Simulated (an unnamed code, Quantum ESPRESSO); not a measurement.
# honeycomb AlN, 1 layer: response to a perpendicular field, part 3 of 5

Aim: how honeycomb AlN, 1 layer screens a field along its normal, and what the field does to its bands.

Quantum ESPRESSO 7.5; plane-wave DFT, RPBE, GBRV ultrasoft pseudopotentials made under PBE; geometry and cross-check by the unnamed code with PAW datasets.

So far. Step 3 (Ground state: no field): The run needed 12 iterations to bring the estimated error under 1e-09 Ry. Step 4 (Electrostatic potential): The vacuum is flat to 0.1 meV/Å, so its level is well defined. Inside the slab the curve depends on the local part of the pseudopotentials; only the vacuum level has a meaning of its own.

## Step 5: Band structure: no field

A bands run reads the converged density and follows the path given under K_POINTS.

Contents of f0.bands.in:

```
&control
  prefix = 'f0.bands'
  outdir = './out'
  pseudo_dir = './pseudo'
  calculation = 'bands'
  tefield = .true.
  dipfield = .true.
/
&system
  ibrav = 0
  nat = 2
  ntyp = 2
  ecutwfc = 40
  ecutrho = 200
  input_dft = 'rpbe'
  occupations = 'smearing'
  smearing = 'fd'
  degauss = 0.004
  edir = 3
  emaxpos = 0.97
  eopreg = 0.04
  eamp = 0.0
  nbnd = 10
/
&electrons
  conv_thr = 1e-07
  mixing_beta = 0.4
  electron_maxstep = 120
  mixing_mode = 'local-TF'
/
ATOMIC_SPECIES
  N   14.0070  n_pbe_v1.2.uspp.F.UPF
  Al  26.9815  al_pbe_v1.uspp.F.UPF
CELL_PARAMETERS angstrom
  3.12706298886493 0.00000000000000 0.00000000000000
  -1.56353149443247 2.70811598759113 -0.00000000000000
  0.00000000000000 -0.00000000000000 17.00000000000000
ATOMIC_POSITIONS crystal
  N   0.666666666667 0.333333333333 0.499999680562
  Al  0.333333333333 0.666666666667 0.500000319438
K_POINTS crystal_b
4
  0.0000000000 0.0000000000 0.0000000000 14
  0.5000000000 0.0000000000 0.0000000000 14
  0.3333333333 0.3333333333 0.0000000000 14
  0.0000000000 0.0000000000 0.0000000000 1
```

Launch:

```
cp -r out/f0.save out/f0.bands.save
cp out/f0.xml out/f0.bands.xml
OMP_NUM_THREADS=1 mpirun -n 2 pw.x -nk 2 -in f0.bands.in > f0.bands.out
```

The log of the run:

```text
[banner, memory and clock lines left out]
Program PWSCF v.7.5 starts

          URL

     Presently no symmetry can be used with electric field

     IMPORTANT: XC functional enforced from input :
     Exchange-correlation= RPBE
                           (   1   4  44   4   0   0   0)
     Any further DFT definition will be discarded
     Please, verify this is what you really want

     Atomic positions and unit cell read from directory:
     ./out/f0.bands.save/

     G-vector sticks info

     bravais-lattice index     =            0
     lattice parameter (alat)  =       5.9093  a.u.
     unit-cell volume          =     971.5148 (a.u.)^3
     number of atoms/cell      =            2
     number of atomic types    =            2
     number of electrons       =         8.00
     number of Kohn-Sham states=           10
     kinetic-energy cutoff     =      40.0000  Ry
     charge density cutoff     =     200.0000  Ry
     Exchange-correlation= RPBE
                           (   1   4  44   4   0   0   0)

     celldm(1)=   5.909293  celldm(2)=   0.000000  celldm(3)=   0.000000
     celldm(4)=   0.000000  celldm(5)=   0.000000  celldm(6)=   0.000000

     crystal axes: (cart. coord. in units of alat)
               a(1) = (   1.000000   0.000000   0.000000 )
               a(2) = (  -0.500000   0.866025  -0.000000 )
               a(3) = (   0.000000  -0.000000   5.436411 )

     reciprocal axes: (cart. coord. in units 2 pi/alat)
               b(1) = (  1.000000  0.577350  0.000000 )
               b(2) = ( -0.000000  1.154701  0.000000 )
               b(3) = ( -0.000000  0.000000  0.183945 )

     PseudoPot. # 1 for N  read from file:
     ./pseudo/n_pbe_v1.2.uspp.F.UPF
     Pseudo is Ultrasoft + core correction, Zval =  5.0
     Generated by new atomic code, or converted to UPF format
     Using radial grid of  729 points,  4 beta functions with:
                l(1) =   0
                l(2) =   0
                l(3) =   1
                l(4) =   1
     Q(r) pseudized with  8 coefficients,  rinner =    0.900   0.900   0.900

     PseudoPot. # 2 for Al read from file:
     ./pseudo/al_pbe_v1.uspp.F.UPF
     Pseudo is Ultrasoft + core correction, Zval =  3.0
     Generated by new atomic code, or converted to UPF format
     Using radial grid of  893 points,  3 beta functions with:
                l(1) =   0
                l(2) =   1
                l(3) =   2
     Q(r) pseudized with  8 coefficients,  rinner =    0.900   0.900   0.900
                                                       0.900   0.900

     atomic species   valence    mass     pseudopotential
     N                 5.00    14.00700     N ( 1.00)
     Al                3.00    26.98150     Al( 1.00)

     No symmetry found

   Cartesian axes

     site n.     atom                  positions (alat units)
         1        N      tau(   1) = (   0.5000000   0.2886751   2.7182038  )
         2        Al     tau(   2) = (  -0.0000000   0.5773503   2.7182073  )

     number of k points=    43  Fermi-Dirac smearing, width (Ry)=  0.0040
                       cart. coord. in units 2pi/alat
        k(    1) = (   0.0000000   0.0000000   0.0000000), wk =   0.0465116
        k(    2) = (   0.0357143   0.0206197   0.0000000), wk =   0.0465116
        k(    3) = (   0.0714286   0.0412393   0.0000000), wk =   0.0465116
        k(    4) = (   0.1071429   0.0618590   0.0000000), wk =   0.0465116
        k(    5) = (   0.1428571   0.0824786   0.0000000), wk =   0.0465116
        k(    6) = (   0.1785714   0.1030983   0.0000000), wk =   0.0465116
        k(    7) = (   0.2142857   0.1237179   0.0000000), wk =   0.0465116
        k(    8) = (   0.2500000   0.1443376   0.0000000), wk =   0.0465116
        k(    9) = (   0.2857143   0.1649572   0.0000000), wk =   0.0465116
        k(   10) = (   0.3214286   0.1855769   0.0000000), wk =   0.0465116
        k(   11) = (   0.3571429   0.2061965   0.0000000), wk =   0.0465116
        k(   12) = (   0.3928571   0.2268162   0.0000000), wk =   0.0465116
        k(   13) = (   0.4285714   0.2474358   0.0000000), wk =   0.0465116
        k(   14) = (   0.4642857   0.2680555   0.0000000), wk =   0.0465116
        k(   15) = (   0.5000000   0.2886751   0.0000000), wk =   0.0465116
        k(   16) = (   0.4880952   0.3092948   0.0000000), wk =   0.0465116
        k(   17) = (   0.4761905   0.3299144   0.0000000), wk =   0.0465116
        k(   18) = (   0.4642857   0.3505341   0.0000000), wk =   0.0465116
        k(   19) = (   0.4523810   0.3711537   0.0000000), wk =   0.0465116
        k(   20) = (   0.4404762   0.3917734   0.0000000), wk =   0.0465116
        k(   21) = (   0.4285714   0.4123930   0.0000000), wk =   0.0465116
        k(   22) = (   0.4166667   0.4330127   0.0000000), wk =   0.0465116
        k(   23) = (   0.4047619   0.4536324   0.0000000), wk =   0.0465116
        k(   24) = (   0.3928571   0.4742520   0.0000000), wk =   0.0465116
        k(   25) = (   0.3809524   0.4948717   0.0000000), wk =   0.0465116
        k(   26) = (   0.3690476   0.5154913   0.0000000), wk =   0.0465116
        k(   27) = (   0.3571429   0.5361110   0.0000000), wk =   0.0465116
        k(   28) = (   0.3452381   0.5567306   0.0000000), wk =   0.0465116
        k(   29) = (   0.3333333   0.5773503   0.0000000), wk =   0.0465116
        k(   30) = (   0.3095238   0.5361110   0.0000000), wk =   0.0465116
        k(   31) = (   0.2857143   0.4948717   0.0000000), wk =   0.0465116
        k(   32) = (   0.2619048   0.4536324   0.0000000), wk =   0.0465116
        k(   33) = (   0.2380952   0.4123930   0.0000000), wk =   0.0465116
        k(   34) = (   0.2142857   0.3711537   0.0000000), wk =   0.0465116
        k(   35) = (   0.1904762   0.3299144   0.0000000), wk =   0.0465116
        k(   36) = (   0.1666667   0.2886751   0.0000000), wk =   0.0465116
        k(   37) = (   0.1428571   0.2474358   0.0000000), wk =   0.0465116
        k(   38) = (   0.1190476   0.2061965   0.0000000), wk =   0.0465116
        k(   39) = (   0.0952381   0.1649572   0.0000000), wk =   0.0465116
        k(   40) = (   0.0714286   0.1237179   0.0000000), wk =   0.0465116
        k(   41) = (   0.0476190   0.0824786   0.0000000), wk =   0.0465116
        k(   42) = (   0.0238095   0.0412393   0.0000000), wk =   0.0465116
        k(   43) = (   0.0000000   0.0000000   0.0000000), wk =   0.0465116

     Dense  grid:    46303 G-vectors     FFT dimensions: (  27,  27, 150)

     Smooth grid:    33171 G-vectors     FFT dimensions: (  24,  24, 135)

     The potential is recalculated from file :
     ./out/f0.bands.save/charge-density

     negative rho (up, down):  2.675E-04 0.000E+00

     Adding external electric field

     Computed dipole along edir(3) :
        Dipole                0.0000 Ry au,          0.0000 Debye
        Dipole field          0.0000 Ry au,

        Potential amp.       -0.0000 Ry
        Total length         30.8403 bohr

     Starting wfcs are    8 randomized atomic wfcs +    2 random wfcs

     Band Structure Calculation
     Davidson diagonalization with overlap

     ethr =  1.25E-09,  avg # of iterations = 50.8

     End of band structure calculation

          k = 0.0000 0.0000 0.0000 (  4091 PWs)   bands (ev):

   -17.0947  -5.6456  -4.0996  -4.0996  -0.4622   1.2862   1.5557   2.7892
     2.9931   5.0410

          k = 0.0357 0.0206 0.0000 (  4091 PWs)   bands (ev):

   -17.0810  -5.6280  -4.1744  -4.1107  -0.4126   1.3077   1.5844   2.8245
     3.0124   5.0748

          k = 0.0714 0.0412 0.0000 (  4089 PWs)   bands (ev):

   -17.0403  -5.5755  -4.3848  -4.1432  -0.2741   1.3719   1.6697   2.9283
     3.0693   5.1744

          k = 0.1071 0.0619 0.0000 (  4113 PWs)   bands (ev):

   -16.9734  -5.4890  -4.6984  -4.1949  -0.0692   1.4767   1.8096   3.0944
     3.1617   5.3334

          k = 0.1429 0.0825 0.0000 (  4099 PWs)   bands (ev):

   -16.8821  -5.3700  -5.0807  -4.2620   0.1820   1.6186   2.0018   3.2853
     3.3133   5.4500

          k = 0.1786 0.1031 0.0000 (  4112 PWs)   bands (ev):

   -16.7690  -5.5029  -5.2208  -4.3405   0.4669   1.7906   2.2441   3.4337
     3.5738   5.4912

          k = 0.2143 0.1237 0.0000 (  4126 PWs)   bands (ev):

   -16.6374  -5.9423  -5.0447  -4.4255   0.7790   1.9805   2.5344   3.5985
     3.8615   5.5429

          k = 0.2500 0.1443 0.0000 (  4138 PWs)   bands (ev):

   -16.4919  -6.3809  -4.8464  -4.5123   1.1136   2.1658   2.8707   3.7739
     4.1544   5.6217

          k = 0.2857 0.1650 0.0000 (  4132 PWs)   bands (ev):

   -16.3382  -6.8031  -4.6322  -4.5968   1.4643   2.3108   3.2490   3.9670
     4.4111   5.6766

          k = 0.3214 0.1856 0.0000 (  4134 PWs)   bands (ev):

   -16.1836  -7.1946  -4.6748  -4.4109   1.8197   2.3747   3.6594   4.2057
     4.5807   5.7400

          k = 0.3571 0.2062 0.0000 (  4144 PWs)   bands (ev):

   -16.0365  -7.5417  -4.7431  -4.1938   2.1590   2.3415   4.0684   4.5184
     4.7076   5.9798

          k = 0.3929 0.2268 0.0000 (  4144 PWs)   bands (ev):

   -15.9067  -7.8307  -4.7990  -3.9958   2.2382   2.4506   4.3871   4.9074
     4.9748   6.2970

          k = 0.4286 0.2474 0.0000 (  4168 PWs)   bands (ev):

   -15.8042  -8.0487  -4.8404  -3.8344   2.1151   2.6614   4.6161   5.3473
     5.4371   6.5557

          k = 0.4643 0.2681 0.0000 (  4152 PWs)   bands (ev):

   -15.7383  -8.1847  -4.8659  -3.7278   2.0196   2.7790   4.8275   5.7746
     5.9528   6.6291

          k = 0.5000 0.2887 0.0000 (  4172 PWs)   bands (ev):

   -15.7155  -8.2310  -4.8744  -3.6904   1.9840   2.8152   4.9311   5.9949
     6.2232   6.7083

          k = 0.4881 0.3093 0.0000 (  4168 PWs)   bands (ev):

   -15.7135  -8.2250  -4.8971  -3.6875   1.9903   2.8407   4.9366   5.9964
     6.2332   6.7163

          k = 0.4762 0.3299 0.0000 (  4154 PWs)   bands (ev):

   -15.7076  -8.2071  -4.9636  -3.6789   2.0091   2.9153   4.9530   5.9998
     6.2630   6.7403

          k = 0.4643 0.3505 0.0000 (  4154 PWs)   bands (ev):

   -15.6978  -8.1774  -5.0702  -3.6648   2.0401   3.0346   4.9804   6.0021
     6.3124   6.7801

          k = 0.4524 0.3712 0.0000 (  4172 PWs)   bands (ev):

   -15.6846  -8.1360  -5.2112  -3.6457   2.0828   3.1916   5.0185   5.9978
     6.3807   6.8358

          k = 0.4405 0.3918 0.0000 (  4172 PWs)   bands (ev):

   -15.6684  -8.0830  -5.3799  -3.6221   2.1364   3.3775   5.0673   5.9781
     6.4670   6.9072

          k = 0.4286 0.4124 0.0000 (  4172 PWs)   bands (ev):

   -15.6498  -8.0188  -5.5691  -3.5948   2.1997   3.5830   5.1269   5.9314
     6.5695   6.9943

          k = 0.4167 0.4330 0.0000 (  4172 PWs)   bands (ev):

   -15.6294  -7.9436  -5.7721  -3.5648   2.2712   3.7978   5.1975   5.8471
     6.6853   7.0968

          k = 0.4048 0.4536 0.0000 (  4176 PWs)   bands (ev):

   -15.6081  -7.8579  -5.9824  -3.5331   2.3484   4.0116   5.2798   5.7224
     6.8098   7.2146

          k = 0.3929 0.4743 0.0000 (  4188 PWs)   bands (ev):

   -15.5869  -7.7621  -6.1940  -3.5012   2.4281   4.2136   5.3745   5.5670
     6.9348   7.3476

          k = 0.3810 0.4949 0.0000 (  4176 PWs)   bands (ev):

   -15.5669  -7.6570  -6.4016  -3.4708   2.5061   4.3935   5.3996   5.4812
     7.0469   7.4836

          k = 0.3690 0.5155 0.0000 (  4176 PWs)   bands (ev):

   -15.5491  -7.5437  -6.5999  -3.4435   2.5765   4.5421   5.2414   5.5962
     7.1260   7.5876

          k = 0.3571 0.5361 0.0000 (  4180 PWs)   bands (ev):

   -15.5348  -7.4247  -6.7831  -3.4214   2.6329   4.6531   5.1122   5.7081
     7.1550   7.7071

          k = 0.3452 0.5567 0.0000 (  4180 PWs)   bands (ev):

   -15.5253  -7.3078  -6.9402  -3.4066   2.6689   4.7224   5.0277   5.7952
     7.1425   7.8245

          k = 0.3333 0.5774 0.0000 (  4188 PWs)   bands (ev):

   -15.5219  -7.2399  -7.0220  -3.4012   2.6810   4.7467   4.9985   5.8291
     7.1291   7.8888

          k = 0.3095 0.5361 0.0000 (  4186 PWs)   bands (ev):

   -15.5377  -7.3948  -6.8085  -3.4265   2.6428   4.6346   5.1104   5.7179
     7.1163   7.4830

          k = 0.2857 0.4949 0.0000 (  4182 PWs)   bands (ev):

   -15.5894  -7.5261  -6.4971  -3.5096   2.5723   4.2813   5.3921   5.5588
     6.5322   6.7908

          k = 0.2619 0.4536 0.0000 (  4178 PWs)   bands (ev):

   -15.6800  -7.5526  -6.1689  -3.6540   2.5241   3.7642   5.4564   5.6105
     5.8095   6.3111

          k = 0.2381 0.4124 0.0000 (  4168 PWs)   bands (ev):

   -15.8070  -7.4693  -5.8383  -3.8527   2.5118   3.1934   5.0415   5.2477
     5.5020   6.3413

          k = 0.2143 0.3712 0.0000 (  4162 PWs)   bands (ev):

   -15.9633  -7.2817  -5.5168  -4.0905   2.5097   2.6267   4.4094   4.7527
     5.5038   5.7892

          k = 0.1905 0.3299 0.0000 (  4156 PWs)   bands (ev):

   -16.1387  -7.0015  -5.2150  -4.3489   2.0890   2.4699   3.8286   4.3371
     5.1737   5.6823

          k = 0.1667 0.2887 0.0000 (  4156 PWs)   bands (ev):

   -16.3217  -6.6441  -4.9425  -4.6104   1.5910   2.3528   3.3105   4.0207
     4.6825   5.8421

          k = 0.1429 0.2474 0.0000 (  4148 PWs)   bands (ev):

   -16.5014  -6.2278  -4.8600  -4.7061   1.1367   2.1624   2.8571   3.7753
     4.2306   5.6538

          k = 0.1190 0.2062 0.0000 (  4122 PWs)   bands (ev):

   -16.6682  -5.7733  -5.0864  -4.5099   0.7272   1.9389   2.4692   3.5643
     3.8282   5.5447

          k = 0.0952 0.1650 0.0000 (  4120 PWs)   bands (ev):

   -16.8144  -5.3058  -5.2810  -4.3549   0.3624   1.7225   2.1474   3.3756
     3.4799   5.4788

          k = 0.0714 0.1237 0.0000 (  4110 PWs)   bands (ev):

   -16.9339  -5.4377  -4.8570  -4.2394   0.0444   1.5383   1.8928   3.1919
     3.2157   5.4289

          k = 0.0476 0.0825 0.0000 (  4080 PWs)   bands (ev):

   -17.0223  -5.5523  -4.4697  -4.1604  -0.2164   1.4001   1.7073   2.9736
     3.0943   5.2182

          k = 0.0238 0.0412 0.0000 (  4089 PWs)   bands (ev):

   -17.0765  -5.6222  -4.1986  -4.1146  -0.3964   1.3149   1.5939   2.8362
     3.0187   5.0860

          k = 0.0000 0.0000 0.0000 (  4091 PWs)   bands (ev):

   -17.0947  -5.6456  -4.0996  -4.0996  -0.4622   1.2862   1.5557   2.7892
     2.9931   5.0410

     XML data file, pseudopotentials, collected wavefunctions

Note: The following floating-point exceptions are signalling: IEEE_UNDERFLOW_FLAG
Note: The following floating-point exceptions are signalling: IEEE_UNDERFLOW_FLAG
```

Band numbers count within the set of bands kept for display. The electronic bands at the labelled points (eV, zero at the highest filled level of the SCF mesh; v1 is the highest filled band, c1 the lowest empty one):

```tsv
point	v3	v2	v1	c1	c2	c3	c4
Γ	-2.24	-0.70	-0.70	2.94	4.69	4.96	6.19
halfway	-2.98	-1.45	-1.11	4.51	5.57	6.27	7.18
M	-4.83	-1.47	-0.29	5.39	6.22	8.33	9.40
halfway	-4.54	-2.37	-0.16	5.67	7.20	8.60	9.25
K	-3.84	-3.62	0.00	6.08	8.15	8.40	9.23
halfway	-3.24	-1.54	-1.21	4.99	5.75	6.71	7.42
Γ	-2.24	-0.70	-0.70	2.94	4.69	4.96	6.19
```

The electronic bands as a text plot (rows in eV, shown from -4.8 to 6.4 only):

```
    6.2 |++++    +++      ++++++      ++++++++   ++   ++     ++++
    5.7 |       +  ++++++++     ++++++        +++++++++++++
    5.2 |  ++++++++  ++    +++++                        ++++++++
    4.8 |+++++      +                               ++++   ++++++
    4.3 |        +++                                    +
    3.8 |       +                                        ++
    3.4 |  +++++                                           +++
    2.9 |++                                                   +++
    2.4 |
    2.0 |
    1.5 |
    1.0 |
    0.5 |
    0.1 |                           **********
   -0.4 |               ************          ***
   -0.9 |**********  ***                         ***     ********
   -1.3 |    *     ************                     *****  **
   -1.8 |     *****            ***                 *    ***
   -2.3 |*****  *                 **           ****     *  ******
   -2.7 |        **                 **        *       **
   -3.2 |          **                 **  ****      **
   -3.7 |            **                 **       ***
   -4.1 |              *             **** *******
   -4.6 |               *************
         Γ                   M           K                      Γ
```

Along this path the valence top lies at K and the conduction bottom at Γ.

## Step 6: SCF with pw.x: field 0.1 V/Å

eamp is the field in Hartree atomic units (1 a.u. = 51.42 V/Å). With dipfield on, it is the field in the vacuum beside an isolated sheet. The run starts from the density of the one before.

Contents of f1.in:

```
&control
  prefix = 'f1'
  outdir = './out'
  pseudo_dir = './pseudo'
  calculation = 'scf'
  tprnfor = .true.
  tefield = .true.
  dipfield = .true.
/
&system
  ibrav = 0
  nat = 2
  ntyp = 2
  ecutwfc = 40
  ecutrho = 200
  input_dft = 'rpbe'
  occupations = 'smearing'
  smearing = 'fd'
  degauss = 0.004
  edir = 3
  emaxpos = 0.97
  eopreg = 0.04
  eamp = 0.00194469
/
&electrons
  conv_thr = 1e-09
  mixing_beta = 0.4
  electron_maxstep = 120
  mixing_mode = 'plain'
  startingpot = 'file'
/
ATOMIC_SPECIES
  N   14.0070  n_pbe_v1.2.uspp.F.UPF
  Al  26.9815  al_pbe_v1.uspp.F.UPF
CELL_PARAMETERS angstrom
  3.12706298886493 0.00000000000000 0.00000000000000
  -1.56353149443247 2.70811598759113 -0.00000000000000
  0.00000000000000 -0.00000000000000 17.00000000000000
ATOMIC_POSITIONS crystal
  N   0.666666666667 0.333333333333 0.499999680562
  Al  0.333333333333 0.666666666667 0.500000319438
K_POINTS automatic
  12 12 1 0 0 0
```

Launch:

```
cp -r out/f0.save out/f1.save
OMP_NUM_THREADS=1 mpirun -n 2 pw.x -nk 2 -in f1.in > f1.out
```

The log of the run:

```text
[banner, memory and clock lines left out]
Program PWSCF v.7.5 starts
[...]
number of electrons       =         8.00
     number of Kohn-Sham states=            8
     kinetic-energy cutoff     =      40.0000  Ry
     charge density cutoff     =     200.0000  Ry
[...]
number of k points=    74  Fermi-Dirac smearing, width (Ry)=  0.0040
[...]
Dense  grid:    46303 G-vectors     FFT dimensions: (  27,  27, 150)
[...]
The initial density is read from file :
[...]
negative rho (up, down):  2.675E-04 0.000E+00
[...]
Starting wfcs are    8 randomized atomic wfcs
[...]
negative rho (up, down):  2.672E-04 0.000E+00
[...]
estimated scf accuracy    <       0.00036935 Ry
[...]
negative rho (up, down):  2.672E-04 0.000E+00
[...]
estimated scf accuracy    <       0.00003958 Ry
[...]
negative rho (up, down):  2.673E-04 0.000E+00
[...]
estimated scf accuracy    <       0.00000035 Ry
[...]
negative rho (up, down):  2.673E-04 0.000E+00
[...]
estimated scf accuracy    <       0.00000012 Ry
[...]
negative rho (up, down):  2.673E-04 0.000E+00
[...]
estimated scf accuracy    <       0.00000002 Ry
[...]
negative rho (up, down):  2.673E-04 0.000E+00
[...]
estimated scf accuracy    <          3.3E-09 Ry
[...]
negative rho (up, down):  2.673E-04 0.000E+00
[...]
Computed dipole along edir(3) :
        Dipole                0.0241 Ry au,          0.0613 Debye
        Dipole field          0.0003 Ry au,
        E field amplitude [Ha a.u.]:  1.9447E-03
        Potential amp.        0.1007 Ry
        Total length         30.8403 bohr
[...]
the Fermi energy is    -1.8308 ev
!    total energy              =     -27.01623728 Ry
     estimated scf accuracy    <          1.3E-10 Ry
     smearing contrib. (-TS)   =      -0.00000000 Ry
     internal energy E=F+TS    =     -27.01623728 Ry
[...]
one-electron contribution =    -116.88816536 Ry
     hartree contribution      =      60.56784743 Ry
     xc contribution           =      -9.81967386 Ry
     ewald contribution        =      39.12384079 Ry
     electric field correction =      -0.00008628 Ry
     convergence has been achieved in   7 iterations
     negative rho (up, down):  2.673E-04 0.000E+00
[...]
Total force =     0.001926     Total SCF correction =     0.000032
[...]
```

This step gave:

- free energy: -367.5746 eV
- Fermi energy: -1.831 eV
- dipole along the normal: 0.01276 e·Å
- valence top, on the run's zero: -3.388 eV
- conduction bottom, on the run's zero: -0.4547 eV
- gap by band count: 2.933 eV

The dipole goes from 0.0000 to 0.0128 e Å, 0.1276 e Å per V/Å.

(Continued in part 4 of 5.)

[Logs are printed without paths, hosts, clocks, repeated set-up lines and the standing remarks that a program may print on its own settings, such as how far it seeks lower states.]

[Hosts, paths, dates, database ids (printed as entryN), source tags and the programs' standing remarks are cut or masked in the printed files.]

[Maps of the electrostatic potential energy from the unnamed code leave out the sawtooth potential of an applied field or a dipole correction, so their vacuum need not be flat; planar profiles and work functions include it.]
